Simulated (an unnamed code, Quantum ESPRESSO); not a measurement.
# STM maps of hBN, 4×4 cell, one N replaced by O, part 4 of 6

Wanted: constant-height and constant-current maps of hBN, 4×4 cell, one N replaced by O.

Quantum ESPRESSO 7.5; plane-wave DFT, LDA, GBRV ultrasoft pseudopotentials; geometry and cross-check by the unnamed code with PAW datasets.

So far. Step 2 (Relaxation with the unnamed code): The relaxation lowers the energy by 6 meV an atom. Step 4 (Potential by pp.x): The vacuum is flat to 0.1 meV/Å, so its level is well defined. Inside the slab the curve depends on the local part of the pseudopotentials; only the vacuum level has a meaning of its own.

**8. Image for the window -0.4 to 0.4 eV**

Input file ildos2.in:

```
&inputpp
  prefix = 'nscf'
  outdir = './out'
  filplot = 'ildos2.dat'
  plot_num = 10
  emin = 0.2695
  emax = 1.0695
/
```

Run with:

```sh
OMP_NUM_THREADS=1 mpirun -n 8 pp.x -in ildos2.in > ildos2.out
```

This step gave:

```
corrugation, -0.4 to 0.4 eV, current set at 3.5 Å                                   : 0.8774 Å
decay constant κ of the states from -0.4 to 0.4 eV (the density falls as exp(−2κz)) : 0.5699 Å⁻¹
```

Window -0.4 to 0.4 eV. Planar mean of the window's density against height over the top atom:

```tsv
height over the top atom (Å)	planar mean of the window's density (e/Å³)
1.50	0.00811
1.70	0.00533
1.90	0.00361
2.10	0.00252
2.30	0.00183
2.50	0.00137
2.70	0.00105
2.90	8.2e-4
3.10	6.5e-4
3.30	5.2e-4
3.50	4.1e-4
3.70	3.3e-4
3.90	2.7e-4
4.10	2.2e-4
4.30	1.8e-4
4.50	1.5e-4
4.70	1.2e-4
4.90	1.0e-4
```

Tip height over the top atom over a1 and a2. Window -0.4 to 0.4 eV about the Fermi level; constant current, set by the mean density at 3.5 Å.

Ten even steps from '_' (3.15 Å) to '@' (4.01 Å), each cell a mean:
```
%%%%@@@@@@%%%%##**++====--::::..............::::--====++**##
%%%%%%%%%%##****++====--::::................::----====++**##
####%%####**++====----::..________________..::----====++++**
**##****++====------::..__________________..::::----====++**
++++++====------::::..____________________..::::------==++++
======------::::....____________________....::::------======
----------::::........______________........::::------------
::::::::::............__________..............::::::::::::::
::::::....______....____________......____....::::::::....::
......................______................................
............::::::::::::::::::::::::........................
....::::::::::::------------::::::::::::....................
::::::------------======------------::::....................
::--------==================--------::::....................
----======++++++++++++++++======----::::..................::
====++********######******++++====--::::..............::::--
++****####%%%%%%%%%%######**++==----::::..........::::----==
**##%%%%@@@@@@@@@@@@%%%%##**++==----::::........::::----==++
##%%%%@@@@@@@@@@@@@@%%##**++====----::::......::::----==++**
##%%@@@@@@@@@@@@@@%%%%##++====----::::........::------==++**
%%%%@@@@@@@@@@@@%%%%**++====----::::..____..::::----====**##
%%@@@@@@@@@@@@%%##**++====----::......__....::::----==++**##
```
Columns: a1 from 0 to 0.979; rows upwards: a2 from 0 to 0.979.

**9. Cross-check with the unnamed code**

As a check, the same structure is run in the unnamed code.

Level of this step: plane-wave DFT, PBE, unnamed-code PAW (unnamed code).

Input file input.yaml:

```yaml
crystal:
  lattice:
    - [10.048, 0.0, 0.0]
    - [-5.024, 8.7018232572, 0.0]
    - [0.0, 0.0, 15.0]
  atoms:
    - { symbol: O, position: [0.1666666667, 0.0833333333, 0.5], spin: 1.0 }
    - { symbol: "N", position: [0.1669702801, 0.3327892768, 0.5] }
    - { symbol: "N", position: [0.1667561153, 0.5833780577, 0.5] }
    - { symbol: "N", position: [0.1669702801, 0.8341810034, 0.5] }
    - { symbol: "N", position: [0.4158189966, 0.0830297199, 0.5] }
    - { symbol: "N", position: [0.4158189966, 0.3327892768, 0.5] }
    - { symbol: "N", position: [0.4167450819, 0.5834901638, 0.5] }
    - { symbol: "N", position: [0.4167450819, 0.8332549181, 0.5] }
    - { symbol: "N", position: [0.6666219423, 0.0832438847, 0.5] }
    - { symbol: "N", position: [0.6665462828, 0.3332731414, 0.5] }
    - { symbol: "N", position: [0.6666219423, 0.5833780577, 0.5] }
    - { symbol: "N", position: [0.6665098362, 0.8332549181, 0.5] }
    - { symbol: "N", position: [0.9172107232, 0.0830297199, 0.5] }
    - { symbol: "N", position: [0.9167268586, 0.3332731414, 0.5] }
    - { symbol: "N", position: [0.9167268586, 0.5834537172, 0.5] }
    - { symbol: "N", position: [0.9172107232, 0.8341810034, 0.5] }
    - { symbol: B, position: [0.0806025354, 0.1693974646, 0.5] }
    - { symbol: B, position: [0.0832128608, 0.4170082234, 0.5] }
    - { symbol: B, position: [0.0832128608, 0.6662046374, 0.5] }
    - { symbol: B, position: [0.0806025354, 0.9112050709, 0.5] }
    - { symbol: B, position: [0.3387949291, 0.1693974646, 0.5] }
    - { symbol: B, position: [0.3340196235, 0.4180392469, 0.5] }
    - { symbol: B, position: [0.333820958, 0.666910479, 0.5] }
    - { symbol: B, position: [0.3340196235, 0.9159803765, 0.5] }
    - { symbol: B, position: [0.5837953626, 0.1667871392, 0.5] }
    - { symbol: B, position: [0.5837953626, 0.4170082234, 0.5] }
    - { symbol: B, position: [0.583089521, 0.666910479, 0.5] }
    - { symbol: B, position: [0.583089521, 0.916179042, 0.5] }
    - { symbol: B, position: [0.8329917766, 0.1667871392, 0.5] }
    - { symbol: B, position: [0.8333333333, 0.4166666667, 0.5] }
    - { symbol: B, position: [0.8329917766, 0.6662046374, 0.5] }
    - { symbol: B, position: [0.8319607531, 0.9159803765, 0.5] }
magnetization:
  spin_polarized: true
kpoints:
  mp_grid: { grid: [5, 5, 1] }
hamiltonian:
  xc: pbe
scf:
  occupations: { method: fermi_dirac, width: 0.05 }
  convergence: { dr2_threshold: 1.0e-08 }
output:
  band_densities:
    - { e_range: [-1.0, 0.0] }
    - { e_range: [0.0, 1.0] }
    - { e_range: [-0.4, 0.4] }
  write_potential: true
  write_density: true
  volumetric_format: npy
```

Run with:

```sh
dft run input.yaml --threads 8 --pin off --max-ram 16384MiB --backend cpu --events-out ev --progress --plain --runs-dir out
```

Numbers of over 12 decimals in the logs are rounded to 6 here.

The program printed:

```text
[...]
Crystal: 32 atoms, lattice volume = 1311.539 Å³
Basis set: ecut = 420 eV, 25599 PW (Γ)
Bands: 97, of which v1, the nominal top of the filled ones, is band 65 counted from 1 (64 counted from 0)
Symmetry: 12 space group operations
[...]
k-points: 5 of 25 (time reversal used)
[...]
Starting moments: Σ|m| = 1 μB on 1 of 32 sites
[...]
SCF iter   1: F=—  HF=-8886.738278 eV  |F-HF|=—  |Δ(HF+E_count)|=         —  Δρ=3.98e-2 (↑3.83e-2 ↓3.98e-2)  dr2=8.18e1  dr2_m=6.66e-1  M=0.135 μB ∫|m|=0.307 μB  β_m=0.30  ethr=3.10e-3  ⟨swp⟩=8.3  Hψ=5396  notcnv=0  defer=88
[...]
SCF iter  21: F=-8858.145330 eV  HF=-8858.145330 eV  |F-HF|=5.46e-12  |Δ(HF+E_count)|=   9.26e-9  Δρ=7.89e-8 (↑7.89e-8 ↓7.30e-8)  dr2=2.97e-10  dr2_m=1.80e-11  M=0.981 μB ∫|m|=1.255 μB  ethr=1.00e-12  ⟨swp⟩=3.7  Hψ=2976  notcnv=0
SCF 1 converged in 21 iterations: F = -8858.145330 eV  dr2 = 2.97e-10
[...]
SCF converged after 21 iterations
an eigenvalue changed by more than its tolerance at an iteration that met the thresholds in force, so the SCF went on 1 time: the last check found none over its tolerance
Magnetization: 0.9808 μB (64.9904 up, 64.0096 down)
Absolute magnetization: 1.2560 μB (∫|ρ↑−ρ↓|, with the PAW one-centre terms)
[...]
Per-site moments (μB) at R_I (Å): [(0.018771, 0.617855), (-0.00943957, 0.586815), (-0.00414732, 0.597187), (-0.00943957, 0.586815), (-0.00943957, 0.586815), (-0.00943957, 0.586815), (-0.00941872, 0.593886412481), (-0.00941872, 0.593886), (-0.00414732, 0.597187), (-0.00250224, 0.597605), (-0.00414732, 0.597187), (-0.00941872, 0.593886), (-0.00943957, 0.586815), (-0.00250224, 0.597605), (-0.00250224, 0.597605), (-0.009 [...]
Free energy (F): -8858.145330 eV
[...]
Internal energy: -8858.075192 eV  (E = F + TS)
E sigma→0 (E₀):  -8858.110261 eV
Entropy (-TS):   -0.070138 eV (-2.192 meV/atom)
Fermi energy:    0.936284 eV
[...]
--- Band table (eV; the first three rows and the last of 10) ---
  k-point 0 ↑: bands = [... 61 lower, -4.4565, -4.4565, -4.4514, 0.7873, 0.9385, 1.0392, 1.0392, 1.6627, ... 28 higher]
  k-point 1 ↑: bands = [... 61 lower, -4.4910, -4.2315, -4.1658, 0.8587, 1.0199, 1.0920, 1.1815, 1.4862, ... 28 higher]
  k-point 2 ↑: bands = [... 61 lower, -4.4981, -3.9847, -3.8367, 0.9378, 1.0334, 1.0897, 1.2461, 1.3835, ... 28 higher]
  k-point 4 ↓: bands = [... 61 lower, -4.1963, -4.0146, -3.7146, 1.1913, 1.2657, 1.2971, 1.4105, 1.5575, ... 28 higher]
--- Band densities, each state counted as filled ---
  window                                       electrons  max residual (eV)  cut levels
  e_range: [-1, 0]                   0.760000 + 0.000000             1.1e-6           0
  e_range: [0, 1]                    6.760000 + 6.680000             2.6e-4           0
  e_range: [-0.4, 0.4]               4.000000 + 2.800000             4.7e-6           0
```

Wall time 51 s (8 threads); peak memory 5 GiB.

Read from the output:

```
free energy                                                                         : -8858.1453 eV
energy at zero smearing                                                             : -8858.1103 eV
smearing term TS                                                                    : 0.07014 eV
Fermi energy                                                                        : 0.9363 eV
gap by band count                                                                   : 7.30e-4 eV
magnetization                                                                       : 0.9808 μB
absolute magnetization                                                              : 1.256 μB
decay constant κ of the states from -1 to 0 eV (the density falls as exp(−2κz))     : 0.8360 Å⁻¹
apparent barrier height (κ/0.512)², -1 to 0 eV                                      : 2.663 eV
corrugation, 0 to 1 eV, current set at 3.5 Å                                        : 0.8277 Å
decay constant κ of the states from 0 to 1 eV (the density falls as exp(−2κz))      : 0.4102 Å⁻¹
apparent barrier height (κ/0.512)², 0 to 1 eV                                       : 0.6412 eV
corrugation, -0.4 to 0.4 eV, current set at 3.5 Å                                   : 1.110 Å
decay constant κ of the states from -0.4 to 0.4 eV (the density falls as exp(−2κz)) : 0.4242 Å⁻¹
```

Tip height over the top atom over a1 and a2. Window 0 to 1 eV about the Fermi level; constant current, set by the mean density at 3.5 Å.

Values in Å, 12 rows by 16 columns, each cell a mean:
```
3.83 3.87 3.86 3.79 3.67 3.54 3.43 3.32 3.26 3.24 3.24 3.28 3.36 3.48 3.60 3.72
3.75 3.75 3.70 3.61 3.49 3.39 3.28 3.21 3.19 3.19 3.20 3.26 3.37 3.47 3.58 3.68
3.61 3.58 3.52 3.44 3.35 3.27 3.20 3.16 3.15 3.17 3.20 3.27 3.36 3.44 3.52 3.59
3.48 3.45 3.40 3.33 3.27 3.23 3.19 3.16 3.17 3.21 3.24 3.29 3.36 3.43 3.47 3.48
3.40 3.37 3.32 3.27 3.25 3.23 3.20 3.19 3.23 3.25 3.26 3.30 3.36 3.40 3.40 3.40
3.36 3.34 3.32 3.31 3.30 3.29 3.29 3.29 3.30 3.31 3.32 3.34 3.36 3.37 3.38 3.37
3.38 3.40 3.41 3.41 3.42 3.43 3.43 3.41 3.40 3.40 3.38 3.37 3.38 3.39 3.39 3.37
3.44 3.49 3.53 3.56 3.59 3.59 3.57 3.53 3.49 3.45 3.40 3.38 3.38 3.39 3.38 3.39
3.55 3.63 3.71 3.75 3.76 3.75 3.70 3.62 3.53 3.45 3.40 3.37 3.37 3.38 3.41 3.46
3.69 3.80 3.87 3.90 3.89 3.84 3.75 3.63 3.52 3.44 3.38 3.35 3.36 3.41 3.47 3.57
3.80 3.90 3.95 3.96 3.91 3.82 3.70 3.56 3.45 3.38 3.32 3.31 3.36 3.43 3.53 3.66
3.84 3.92 3.95 3.92 3.83 3.70 3.57 3.44 3.35 3.29 3.26 3.29 3.36 3.45 3.58 3.72
```
Columns: a1 from 0 to 0.972; rows upwards: a2 from 0 to 0.972.

Tip height over the top atom over a1 and a2. Window -0.4 to 0.4 eV about the Fermi level; constant current, set by the mean density at 3.5 Å.

Ten even steps from '_' (3.02 Å) to '@' (4.12 Å), each cell a mean:
```
%%%%@@@@@@@@%%%%%%##****++====--::::..................::----==++++**####
%%%%%%%%%%%%%%####**++++====--::::....__________......::----==++++**####
##############**++++====----::..__________________....::----==++++****##
**####******++++====----::....____________________....::----====++++****
****++++++++====----::::..________________________....::----======++++++
==========------::::....________________________......::::----==========
------------::::........______________________........::::--------------
----::::::::..........______________________..........::::::::----------
::::::::................______________..................::::::::::::::::
........................................................................
............::::::::::::::::::::::::::::::::............................
....::::::::::--------------------------::::::::::......................
::::::----------==================----------::::::......................
::------======++++++++++++++++++========----::::::....................::
--====++++++********************++++====----::::::................::::--
==++++****####################****++++====--::::::............::::::----
++****####%%%%%%%%%%%%%%%%######**++++====--::::::..........::::----====
**####%%%%%%@@@@@@@@@@%%%%%%####**++++==----::::........::::::----==++++
####%%%%@@@@@@@@@@@@@@@@%%%%##****++====--::::::........::::----==++++**
##%%@@@@@@@@@@@@@@@@@@%%%%##****++====--::::..........::::----==++++**##
%%%%@@@@@@@@@@@@@@@@%%%%##****++==----::::............::::--====++****##
%%%%@@@@@@@@@@@@@@%%####**++++==----::::..............::----====++**####
```
Columns: a1 from 0 to 0.972; rows upwards: a2 from 0 to 0.972.

[end of part 4 of 6]

[Logs are printed without paths, hosts, clocks, repeated set-up lines and the standing remarks that a program may print on its own settings, such as how far it seeks lower states.]

[Hosts, paths, dates, database ids (printed as entryN), source tags and the programs' standing remarks are cut or masked in the printed files.]

[Maps of the electrostatic potential energy from the unnamed code leave out the sawtooth potential of an applied field or a dipole correction, so their vacuum need not be flat; planar profiles and work functions include it.]
